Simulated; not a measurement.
## Zr2CO2 MXene, 4 layers (80 atoms): a reference run and its variants

The cell holds 80 atoms: 16 C, 32 Zr and 32 O. Its edges and angles: a = 6.752 Å, b = 6.752 Å, c = 40.780 Å, α = 90.0°, β = 90.0°, γ = 120.0°. It derives from Zr2CO2 (Zr2CO2 MXene). 4 layers of Zr2CO2 MXene (a = 3.31 Å), 2 x 2 cells, biaxial strain +2 %, every second layer slid by 0.333 of a1 + 2 a2; facing planes 2.84, 2.72, 2.82 Å apart; 14 Å of vacuum. Regions: layer 1, 20 atoms (4 C, 8 Zr and 8 O); layer 2, 20 atoms (4 C, 8 Zr and 8 O); layer 3, 20 atoms (4 C, 8 Zr and 8 O); layer 4, 20 atoms (4 C, 8 Zr and 8 O). Vacuum lies along c.

Geometry: as in the input.

Reference run: Kohn-Sham DFT, PBE+D4, PAW (set soft_2), plane waves, cutoff 420 eV, k-mesh 2×2×1, fixed occupations.

| Quantity | Value |
| --- | --- |
| r.m.s. force component | 0.4165 eV/Å |
| gap (highest filled to lowest empty level) | 0.8158 eV |
| SCF cycles | 12 |
| time | 3.3 min on 4 threads of Arm Neoverse V1, shared host |

Variants, in no order:
A. isolated slab (cell lengthened by the program)
B. Γ point alone
C. cutoff 600 eV

Q: Order the variants from the smallest to the largest r.m.s. change of the forces.

C, A, B.

```tsv
variant	Δ force, r.m.s. (meV/Å)	share of r.m.s. force (%)
C. cutoff 600 eV	0.522	0.125
A. isolated slab (cell lengthened by the program)	2.04	0.489
B. Γ point alone	175	42.0
```

The cell is under 6 Å thick along two periodic directions, so every atom has periodic images of itself close by, which move with it.

[Logs are printed without paths, hosts, clocks, repeated set-up lines and the standing remarks that a program may print on its own settings, such as how far it seeks lower states.]

[Hosts, paths, dates, database ids (printed as entryN), source tags and the programs' standing remarks are cut or masked in the printed files.]
